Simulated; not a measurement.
# 5-layer 1T-PtTe2 (AA) in a perpendicular field, part 2 of 3

Aim: how the 5-layer 1T-PtTe2 (AA) screens a field along its normal, and what the field does to its bands. A positive field points along +c.

Plane-wave DFT, PBE-D4, built-in PAW.

So far. Step 2 (Relaxing the slab): The lattice constant a goes from 4.020 to 4.037 Å.

**3. Atoms held, field 0, start network**

A sawtooth potential applies the field, turning back in the middle of the vacuum. With the dipole correction the typed value is the field outside the slab. The induced dipole is small, so the SCF threshold is tight.

The cell differs from the one that the last finished run ended in (c 81.842 → 41.220 Å).

Input file input.yaml:

```yaml
crystal:
  lattice:
    - [4.0369830354, 0.0, 0.0]
    - [-2.0184915177, 3.4961298633, 0.0]
    - [0.0, 0.0, 41.2199436416]
  atoms:
    - { symbol: Te, position: [0.6666666667, 0.3333333333, 0.2183409099] }
    - { symbol: Pt, position: [0.0, 0.0, 0.2520515076] }
    - { symbol: Te, position: [0.3333333333, 0.6666666667, 0.2847588374] }
    - { symbol: Te, position: [0.6666666667, 0.3333333333, 0.3428535251] }
    - { symbol: Pt, position: [0.0, 0.0, 0.3758834882] }
    - { symbol: Te, position: [0.3333333333, 0.6666666667, 0.4091833905] }
    - { symbol: Te, position: [0.6666666667, 0.3333333333, 0.4667247786] }
    - { symbol: Pt, position: [0.0, 0.0, 0.5] }
    - { symbol: Te, position: [0.3333333333, 0.6666666667, 0.5332752214] }
    - { symbol: Te, position: [0.6666666667, 0.3333333333, 0.5908166095] }
    - { symbol: Pt, position: [0.0, 0.0, 0.6241165118] }
    - { symbol: Te, position: [0.3333333333, 0.6666666667, 0.6571464749] }
    - { symbol: Te, position: [0.6666666667, 0.3333333333, 0.7152411626] }
    - { symbol: Pt, position: [0.0, 0.0, 0.7479484924] }
    - { symbol: Te, position: [0.3333333333, 0.6666666667, 0.7816590901] }
kpoints:
  mp_grid: { grid: [12, 12, 1] }
  band_path:
    path: [[0, 0, 0], [0.5, 0, 0], [0.33333333, 0.33333333, 0], [0, 0, 0]]
    npoints: 16
hamiltonian:
  xc: pbe
  dispersion: d4
scf:
  occupations: { method: fermi_dirac, width: 0.02585 }
  convergence: { dr2_threshold: 1.0e-10 }
efield:
  axis: 3
  dipole_correction: true
  ramp_position: 0.97
  ramp_width: 0.06
  amplitude: 0
output:
  dos: { projected: true, e_range: [-6, 5] }
  bader: true
  write_potential: true
  write_density: true
  volumetric_format: npy
  elf: true
```

Started as:

```
> dft run input.yaml --threads 8 --pin off --max-ram 12288MiB --backend cpu --events-out ev --progress --plain --runs-dir out
```

Numbers of over 12 decimals in the logs are rounded to 6 here.

The log of the run:

```text
[...]
Crystal: 15 atoms, lattice volume = 581.771 Å³
Basis set: ecut = 420 eV, 11393 PW (Γ)
Bands: 150, of which v1, the nominal top of the filled ones, is band 125 counted from 1 (124 counted from 0)
Symmetry: 6 space group operations
k-points: 19 of 144 (time reversal used)
[...]
SCF iter   1: F=—  HF=-132428.521975 eV  |F-HF|=—  |Δ(HF+E_count)|=         —  Δρ=2.59e-3  dr2=6.02e-2  ethr=1.77e-3  p=0.000 e·Å  D=1.54e-13 V/Å  ΔV_dip=-0.00 eV  dr2_dipole=9.23e-7  V_vac-E_F(+/−)=4.39/4.40 eV  ⟨swp⟩=8.2  Hψ=11743  notcnv=0  defer=128
efield: sawtooth ramp at fractional position 0.9700 (set: `efield.ramp_position`, or a place that a band, a saddle search or an elastic batch's reference lends), width 0.0600; the density the first Hamiltonian is built on has a dipole p = 0.000 e·Å; the dipole correction subtracts the counter field D = 1.54e-13 V/Å, which shifts the + side's vacuum level by -0.00 eV against the − side's; the planar-averaged density in the ramp window peaks in size at 1.0e-5 e/Å³
[...]
SCF iter   2: F=—  HF=-132428.515351 eV  |F-HF|=—  |Δ(HF+E_count)|=   6.62e-3  Δρ=1.63e-3  dr2=3.05e-2  ethr=2.41e-5  p=0.000 e·Å  D=1.20e-5 V/Å  ΔV_dip=-0.00 eV  dr2_dipole=2.26e-7  V_vac-E_F(+/−)=4.35/4.35 eV  ⟨swp⟩=3.0  Hψ=6413  notcnv=0  defer=287
[...]
SCF iter  11: F=-132428.508839 eV  HF=-132428.508839 eV  |F-HF|=3.49e-10  |Δ(HF+E_count)|=   1.25e-9  Δρ=8.86e-8  dr2=4.63e-11  ethr=1.00e-12  p=-0.000 e·Å  D=-1.05e-8 V/Å  ΔV_dip=0.00 eV  dr2_dipole=1.08e-16  V_vac-E_F(+/−)=4.38/4.38 eV  ⟨swp⟩=16.0  Hψ=12614  notcnv=0
SCF 1 converged in 11 iterations: F = -132428.508839 eV  dr2 = 4.63e-11
[...]
NSCF: frozen V_eff on 49 k-points
efield: sawtooth ramp at fractional position 0.9700 (kept from the solve that this one continues, or follows in the run), width 0.0600; the density the first Hamiltonian is built on has a dipole p = -0.000 e·Å; the dipole correction subtracts the counter field D = -1.05e-8 V/Å, which shifts the + side's vacuum level by +0.00 eV against the − side's; the planar-averaged density in the ramp window peaks in size at 1.2e-5 e/Å³
[...]
SCF converged after 11 iterations
Free energy (F): -132428.508839 eV
[...]
Internal energy: -132428.495972 eV  (E = F + TS)
E sigma→0 (E₀):  -132428.502406 eV
Entropy (-TS):   -0.012867 eV (-0.858 meV/atom)
Fermi energy:    7.066451 eV
Dipole field:    D = -0.000000 V/Å  (p = -0.000000 e·Å, saw-weighted, corrected)
Work function:   Φ+ = 4.3805 eV   Φ− = 4.3805 eV
Levels:          The Fermi level and band energies are counted from a zero that moves with the ramp; work functions are not
[...]
--- Band table (eV; the first three rows and the last of 19) ---
  k-point 0: bands = [... 121 lower, 6.6002, 6.9738, 7.7315, 8.0079, 8.0079, 8.3399, 8.3399, 8.3822, ... 21 higher]
  k-point 1: bands = [... 121 lower, 6.9176, 7.1990, 7.3950, 7.6990, 7.8601, 8.1133, 8.2357, 8.3314, ... 21 higher]
  k-point 2: bands = [... 121 lower, 6.4341, 6.5548, 6.9742, 7.3888, 7.6250, 7.7989, 7.9634, 8.0545, ... 21 higher]
  k-point 18: bands = [... 121 lower, 5.0268, 5.0268, 5.2830, 5.2830, 6.9630, 6.9630, 7.4440, 7.4440, ... 21 higher]
--- Bader charges: 15 sites ---
  site symbol  charge [e]  shift [e]
     0     Te      0.1977     0.0002
     1     Pt     -0.4605     0.0006
     2     Te      0.2641     0.0004
     3     Te      0.2393     0.0003
     4     Pt     -0.4839     0.0005
     5     Te      0.2481     0.0002
     6     Te      0.2373     0.0002
     7     Pt     -0.4841     0.0005
     8     Te      0.2373     0.0002
     9     Te      0.2481     0.0002
    10     Pt     -0.4839     0.0005
    11     Te      0.2393     0.0003
    12     Te      0.2641     0.0004
    13     Pt     -0.4605     0.0006
    14     Te      0.1977     0.0002
  estimated error of the sums over rays = 4.8e-4 e
```

Elapsed: 64 s, on 8 threads of INTEL XEON PLATINUM 8581C at 2.10GHz (Emerald Rapids), shared host; peak memory 5.5 GiB.

Numbers from this step:

- energy at zero smearing: -132428.5024 eV
- work function, upper face: 4.381 eV
- dipole along the normal: -6.01e-8 e·Å

The electron's electrostatic potential energy less the Fermi level oscillates, so the rows of the table below give means over windows of 5.15 Å about each position, cut where the curve ends. Its maxima inside the range that stand out by 2 % of the span (Å: eV): 12.9: -0.932, 18.0: -0.935, 23.2: -0.935, 28.3: -0.932. Its minima: 10.4: -6.63, 15.5: -6.72, 20.6: -6.67, 25.8: -6.72, 30.8: -6.63.

Running mean over a fixed 2.7 Å (it still follows the layers) of the planar mean; the ramp of the sawtooth is left out. Table of electron's electrostatic potential energy less the Fermi level by z; means over each step:

| z (Å) | electron's electrostatic potential energy less the Fermi level (eV) |
| --- | --- |
| 6.15 | 3.26 |
| 11.30 | -3.94 |
| 16.45 | -4.05 |
| 21.60 | -4.02 |
| 26.75 | -4.05 |
| 31.90 | -2.66 |
| 37.05 | 4.31 |

The density of states has structure finer than the step of the table below, so its rows give means over 0.2 eV, whole bins alone (the curve runs from -6 to 1.99 eV). Peaks (eV: height): -5.56: 26.5, -5.26: 34.5, -5.17: 30.8, -4.54: 27.8, -4.04: 38.6, -3.41: 46.4, -3.35: 39.1.

The density of states by energy, zero at the Fermi level; means over each step:

energy (eV), density of states (states/eV a cell) and a bar:
```
     -5.8        8.9 #######
     -5.6       16.4 ###############
     -5.4       21.8 ####################
     -5.2       24.4 #######################
     -5.0       15.9 ##############
     -4.8       11.0 #########
     -4.6       12.7 ###########
     -4.4       13.9 ############
     -4.2       21.2 ####################
     -4.0       30.5 #############################
     -3.8       19.0 #################
     -3.6        5.9 ####
     -3.4       31.1 ##############################
     -3.2       18.5 #################
     -3.0       13.6 ############
     -2.8       13.4 ###########
     -2.6       13.0 ###########
     -2.4       12.1 ##########
     -2.2       13.1 ###########
     -2.0       12.2 ##########
     -1.8       12.2 ##########
     -1.6       11.0 #########
     -1.4       10.4 ########
     -1.2        9.2 #######
     -1.0        7.8 #####
     -0.8        6.0 ####
     -0.6        4.0 #
     -0.4        2.9 
     -0.2        2.6 
      0.0        6.7 ####
      0.2        5.6 ###
      0.4       10.8 #########
      0.6        8.0 ######
      0.8        9.7 #######
      1.0        8.8 #######
      1.2        9.0 #######
      1.4        8.4 ######
      1.6       10.2 ########
      1.8        8.5 ######
```

Projected DOS per atom over height of the atomic layer and energy from the Fermi level. Layers: Te Pt Te Te Pt Te Te Pt Te Te Pt Te Te Pt Te from below.

Ten even steps from '0' (0.07 states/eV) to '9' (4.70 states/eV), each cell a mean:
```
001101101101100
101101101101101
111000101000111
101001000100101
100111000111001
000000000000000
000000000000000
100000000000001
101101101101101
101101101101101
111111111111111
211111111111112
121121121121121
121121131121121
090080090080090
030040030040030
181181181181181
140031131130041
120020010020021
141141141141141
152141141141251
011111111111110
```
Columns: height of the atomic layer (Å) from 9 to 32.2 (not evenly spaced); rows upwards: energy from the Fermi level (eV) from -5.96 to 1.96.

The electronic bands at the labelled points (eV, zero at the Fermi level):

| point | band 122 | band 123 | band 124 | band 125 | band 126 | band 127 | band 128 | band 129 |
| --- | --- | --- | --- | --- | --- | --- | --- | --- |
| Γ | -0.47 | -0.09 | 0.67 | 0.94 | 0.94 | 1.27 | 1.27 | 1.32 |
| halfway | -1.00 | -0.96 | -0.53 | -0.26 | 0.10 | 0.43 | 0.54 | 0.88 |
| M | -2.29 | -1.83 | -1.28 | -0.85 | 0.25 | 0.40 | 0.72 | 0.87 |
| halfway | -1.86 | -1.57 | -1.41 | -1.33 | 0.01 | 0.30 | 0.57 | 0.76 |
| K | -2.04 | -2.04 | -1.78 | -1.78 | -0.10 | -0.10 | 0.38 | 0.38 |
| halfway | -1.29 | -1.03 | -0.66 | -0.25 | 0.25 | 0.31 | 0.61 | 0.70 |
| Γ | -0.47 | -0.09 | 0.67 | 0.94 | 0.94 | 1.27 | 1.27 | 1.32 |

Valence density in the ca plane at fractional y = 0.000, with atoms of Pt within 0.2 Å of it. It is the smooth field of the valence electrons, not physical close to the nuclei.

Ten steps, logarithmic in the rise over the least value, from '0' (0 e/Å³) to '9' (11 e/Å³), each cell a mean:
```
00000000000000000000136899732100001368997421
00000000000000000001124777531100011246775321
00000000000000000011223444322111111234443221
00000000000000000012222222222211122222222222
00000000000000000112222212222221222222122222
00000000000000000112222212222221222222112222
00000000000000000012222222222211122222222222
00000000000000000011222333222111112223332221
00000000000000000001124565421100011235654221
00000000000000000001135898631100011358986321
00000000000000000000137999742100001369997421
```
Columns run along c (16.0 Å, from fractional 0.04 to 0.43 of the cell), rows up along a (4.0 Å). Atoms in or near the plane, at fractional coordinates: Pt at (0.25, 0.00), Pt at (0.38, 0.00).

ELF in the ca plane at fractional y = 0.000, with atoms of Pt within 0.2 Å of it. It is the smooth field of the valence electrons, not physical close to the nuclei.

Ten even steps from '0' (0.00) to '9' (0.68), each cell a mean:
```
00000000000000000001347999753200013469997532
00000000000000000012344787543210023446875442
00000000000000001345554444455421245544544554
00000000000000124678776434577642367764345776
00000000000000247998776433677754577764335777
00000000000000247998776423567764577764235677
00000000000000136898776434677753477764345777
00000000000000013466765444566532256654445665
00000000000000000123444565444310124445654443
00000000000000000012346898643200013458986432
00000000000000000001358999853200013579998542
```
Columns run along c (16.0 Å, from fractional 0.04 to 0.43 of the cell), rows up along a (4.0 Å). Atoms in or near the plane, at fractional coordinates: Pt at (0.25, 0.00), Pt at (0.38, 0.00).

Electrostatic potential energy in the ca plane at fractional y = 0.000, with atoms of Pt within 0.2 Å of it. With pseudopotentials it is smooth inside the atoms' cores, unlike the true potential.

Values in eV, 6 rows by 16 columns, each cell a mean:
```
 11  11  11  11  11  11  11   7 -38 -31   9  10   9 -31 -38   7
 11  11  11  11  11  11  10   7   0   2   7   9   7   2   0   7
 11  11  11  11  11  11   8   3   7   6   3   7   3   6   7   2
 11  11  11  11  11  11   9   4   7   6   4   8   4   6   7   4
 11  11  11  11  11  11  10   8  -9  -6   8  10   8  -6  -9   8
 11  11  11  11  11  11  11   7 -44 -37   8  11   8 -37 -44   7
```
Columns run along c (16.0 Å, from fractional 0.04 to 0.43 of the cell; values clipped at the 3rd and 97th percentile), rows up along a (4.0 Å). Atoms in or near the plane, at fractional coordinates: Pt at (0.25, 0.00), Pt at (0.38, 0.00).

The work function of the upper face is 4.38 eV.

**4. Single point, field 0.03 V/Å**

input.yaml, as its differences from that of step 3:

```diff
@@ -37,6 +37,4 @@
   ramp_width: 0.06
-  amplitude: 0
+  amplitude: 0.03
 output:
-  dos: { projected: true, e_range: [-6, 5] }
-  bader: true
   write_potential: true
@@ -44,2 +42 @@
   volumetric_format: npy
-  elf: true
```

The log of the run:

```text
[...]
Crystal: 15 atoms, lattice volume = 581.771 Å³
Basis set: ecut = 420 eV, 11393 PW (Γ)
Bands: 150, of which v1, the nominal top of the filled ones, is band 125 counted from 1 (124 counted from 0)
Symmetry: 6 space group operations
k-points: 19 of 144 (time reversal used)
[...]
k-point 0: bands = [... 121 lower, 6.6001, 6.9738, 7.7314, 8.0079, 8.0079, 8.3398, 8.3398, 8.3822, ... 21 higher]
  k-point 1: bands = [... 121 lower, 6.9176, 7.1990, 7.3949, 7.6990, 7.8601, 8.1132, 8.2357, 8.3314, ... 21 higher]
  k-point 2: bands = [... 121 lower, 6.4341, 6.5548, 6.9742, 7.3887, 7.6250, 7.7988, 7.9633, 8.0544, ... 21 higher]
  k-point 18: bands = [... 121 lower, 5.0263, 5.0272, 5.2817, 5.2843, 6.9619, 6.9641, 7.4435, 7.4444, ... 21 higher]
[key lines of the parts left out:]
SCF converged after 14 iterations
Free energy (F): -132428.509747 eV
Fermi energy:    7.066409 eV
Dipole field:    D = 0.018835 V/Å  (p = 0.060555 e·Å, saw-weighted, corrected)
```

Elapsed: 52 s, on 8 threads; peak memory 5 GiB.

The dipole is 0.0606 e·Å.

**5. Atoms held, field -0.03 V/Å**

input.yaml, as its differences from that of step 4:

```diff
@@ -37,3 +37,3 @@
   ramp_width: 0.06
-  amplitude: 0.03
+  amplitude: -0.03
 output:
```

The log of the run:

```text
[...]
Crystal: 15 atoms, lattice volume = 581.771 Å³
Basis set: ecut = 420 eV, 11393 PW (Γ)
Bands: 150, of which v1, the nominal top of the filled ones, is band 125 counted from 1 (124 counted from 0)
Symmetry: 6 space group operations
k-points: 19 of 144 (time reversal used)
[...]
k-point 0: bands = [... 121 lower, 6.6001, 6.9738, 7.7314, 8.0079, 8.0079, 8.3398, 8.3398, 8.3822, ... 21 higher]
  k-point 1: bands = [... 121 lower, 6.9176, 7.1990, 7.3949, 7.6990, 7.8601, 8.1132, 8.2357, 8.3314, ... 21 higher]
  k-point 2: bands = [... 121 lower, 6.4341, 6.5548, 6.9742, 7.3887, 7.6250, 7.7988, 7.9633, 8.0544, ... 21 higher]
  k-point 18: bands = [... 121 lower, 5.0263, 5.0272, 5.2817, 5.2843, 6.9619, 6.9641, 7.4435, 7.4444, ... 21 higher]
[key lines of the parts left out:]
SCF converged after 14 iterations
Free energy (F): -132428.509747 eV
Fermi energy:    7.066409 eV
Dipole field:    D = -0.018835 V/Å  (p = -0.060555 e·Å, saw-weighted, corrected)
```

The job ended after 51 s (8 threads; peak memory 5 GiB).

The dipole is -0.0606 e·Å.

**6. Single point, field 0.15 V/Å**

input.yaml, as its differences from that of step 5:

```diff
@@ -37,3 +37,3 @@
   ramp_width: 0.06
-  amplitude: -0.03
+  amplitude: 0.15
 output:
```

The log of the run:

```text
[...]
Crystal: 15 atoms, lattice volume = 581.771 Å³
Basis set: ecut = 420 eV, 11393 PW (Γ)
Bands: 150, of which v1, the nominal top of the filled ones, is band 125 counted from 1 (124 counted from 0)
Symmetry: 6 space group operations
k-points: 19 of 144 (time reversal used)
[...]
k-point 0: bands = [... 121 lower, 6.5994, 6.9728, 7.7304, 8.0069, 8.0069, 8.3389, 8.3389, 8.3811, ... 21 higher]
  k-point 1: bands = [... 121 lower, 6.9166, 7.1980, 7.3940, 7.6980, 7.8591, 8.1122, 8.2348, 8.3303, ... 21 higher]
  k-point 2: bands = [... 121 lower, 6.4332, 6.5539, 6.9733, 7.3878, 7.6240, 7.7979, 7.9624, 8.0535, ... 21 higher]
  k-point 18: bands = [... 121 lower, 5.0234, 5.0283, 5.2757, 5.2888, 6.9566, 6.9674, 7.4407, 7.4454, ... 21 higher]
[key lines of the parts left out:]
SCF converged after 14 iterations
Free energy (F): -132428.531548 eV
Fermi energy:    7.065419 eV
Dipole field:    D = 0.094181 V/Å  (p = 0.302798 e·Å, saw-weighted, corrected)
```

Wall time 52 s (8 threads); peak memory 5 GiB; 6.8 min of CPU time.

The dipole is 0.303 e·Å.

**7. Single point, field 0.25 V/Å**

input.yaml, as its differences from that of step 6:

```diff
@@ -37,3 +37,3 @@
   ramp_width: 0.06
-  amplitude: 0.15
+  amplitude: 0.25
 output:
```

The log of the run:

```text
[...]
Crystal: 15 atoms, lattice volume = 581.771 Å³
Basis set: ecut = 420 eV, 11393 PW (Γ)
Bands: 150, of which v1, the nominal top of the filled ones, is band 125 counted from 1 (124 counted from 0)
Symmetry: 6 space group operations
k-points: 19 of 144 (time reversal used)
[...]
k-point 0: bands = [... 121 lower, 6.5982, 6.9709, 7.7284, 8.0051, 8.0051, 8.3371, 8.3371, 8.3791, ... 21 higher]
  k-point 1: bands = [... 121 lower, 6.9147, 7.1962, 7.3922, 7.6963, 7.8574, 8.1103, 8.2330, 8.3284, ... 21 higher]
  k-point 2: bands = [... 121 lower, 6.4317, 6.5522, 6.9715, 7.3861, 7.6223, 7.7961, 7.9607, 8.0518, ... 21 higher]
  k-point 18: bands = [... 121 lower, 5.0201, 5.0282, 5.2699, 5.2918, 6.9512, 6.9692, 7.4375, 7.4453, ... 21 higher]
[key lines of the parts left out:]
SCF converged after 14 iterations
Free energy (F): -132428.571923 eV
Fermi energy:    7.063574 eV
Dipole field:    D = 0.156986 V/Å  (p = 0.504722 e·Å, saw-weighted, corrected)
```

Elapsed: 54 s, on 8 threads; peak memory 5 GiB.

The dipole is 0.505 e·Å.

**8. Atoms held, field -0.25 V/Å**

input.yaml, as its differences from that of step 7:

```diff
@@ -37,4 +37,6 @@
   ramp_width: 0.06
-  amplitude: 0.25
+  amplitude: -0.25
 output:
+  dos: { projected: true, e_range: [-6, 5] }
+  bader: true
   write_potential: true
@@ -42 +44,2 @@
   volumetric_format: npy
+  elf: true
```

The log of the run:

```text
[...]
Crystal: 15 atoms, lattice volume = 581.771 Å³
Basis set: ecut = 420 eV, 11393 PW (Γ)
Bands: 150, of which v1, the nominal top of the filled ones, is band 125 counted from 1 (124 counted from 0)
Symmetry: 6 space group operations
k-points: 19 of 144 (time reversal used)
[...]
1     Pt     -0.4618     0.0006
     2     Te      0.2617     0.0004
     3     Te      0.2407     0.0003
     4     Pt     -0.4840     0.0005
     5     Te      0.2478     0.0002
     6     Te      0.2372     0.0002
     7     Pt     -0.4841     0.0005
[...]
11     Te      0.2379     0.0003
    12     Te      0.2664     0.0003
    13     Pt     -0.4594     0.0006
    14     Te      0.1759     0.0002
  estimated error of the sums over rays = 4.8e-4 e
[key lines of the parts left out:]
SCF converged after 14 iterations
Free energy (F): -132428.571923 eV
Fermi energy:    7.063575 eV
Dipole field:    D = -0.156986 V/Å  (p = -0.504722 e·Å, saw-weighted, corrected)
```

Run time: 69 s. Hardware: 8 threads; peak memory 5.5 GiB; 8.8 min of CPU time.

The dipole is -0.505 e·Å.

(Part 2 of 3 ends here.)

[Logs are printed without paths, hosts, clocks, repeated set-up lines and the standing remarks that a program may print on its own settings, such as how far it seeks lower states.]

[Hosts, paths, dates, database ids (printed as entryN), source tags and the programs' standing remarks are cut or masked in the printed files.]

[Maps of the electrostatic potential energy from the program leave out the sawtooth potential of an applied field or a dipole correction, so their vacuum need not be flat; planar profiles and work functions include it.]

[The density of states shown here was stored with 400 of the rows of the run's finer table, so its peaks can read low, often by over a quarter, or be missed, and its means over a window can be off by a tenth or more.]
